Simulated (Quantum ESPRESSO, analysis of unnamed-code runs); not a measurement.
Records of electronic-structure calculations.

## MgO (Fm-3m):V_O (F centre), the line between charges +1/0 (Quantum ESPRESSO)

The cell holds 63 atoms: 32 Mg and 31 O. Its edges and angles: a = 8.429 Å, b = 8.429 Å, c = 8.429 Å, α = 90.0°, β = 90.0°, γ = 90.0°. It derives from MgO. Nearest the centre at fractional (0.250, 0.500, 0.500): Mg28 at 2.13 Å, Mg27 at 2.13 Å, Mg25 at 2.13 Å, Mg19 at 2.13 Å, Mg56 at 2.13 Å, Mg12 at 2.13 Å, O31 at 2.98 Å, O30 at 2.98 Å.

| Quantity | Value |
| --- | --- |
| method | Quantum ESPRESSO plane-wave DFT, PBEsol, GBRV 1.5 PBEsol potentials; relaxation of all atoms of a defect supercell at fixed charge in a uniform background (and 2 further levels or steps) |
| program | Quantum ESPRESSO 7.5 and analysis of the unnamed code runs 0.2.0 |
| settings of one run | cutoff 612.256 eV, 261 bands, potential files O: o_pbesol_v1.2.uspp.F.UPF, Mg: mg_pbesol_v1.4.uspp.F.UPF, valence O: 6.0, Mg: 10.0 e, potential kinds O: us, Mg: us |
| cost | 10 runs, 21 min in all on 4 MPI ranks of Arm Neoverse V2, shared host (the runs of this entry) |
| notes | These are differences at fixed charge from uncorrected cell energies; ions beyond the cell can’t answer, so in an ionic host they are too small. No level is placed here, since that needs the host’s edges and a correction. Limits: one start from small random displacements, which can miss a deeper distorted minimum; one cell of 63 atoms at the zone centre, images 8.4 Å apart; that one point can miss the host’s band edges, so a level near an edge may be bound by the sampling alone; PBEsol makes the gap too small and tends to spread out bound carriers. |
| ΔQ | 1.03 amu½ Å |
| relaxation energy of charge plus 1 | 0.47 eV |
| relaxation energy of charge 0 | 0.39 eV |
| Huang–Rhys factor of charge 0 | 7.1 |

The change of charge moves the atoms by ΔQ = 1.03 amu½ Å, and the cell's lattice takes up 0.47 eV (charge +1) and 0.39 eV (charge 0). From the minimum of charge 0 to that of charge +1 the largest moves are 0.07 to 0.08 Å, by 6 Mg atoms, 2.1 Å from the defect's centre.

[Hosts, paths, dates, database ids (printed as entryN), source tags and the programs' standing remarks are cut or masked in the printed files.]
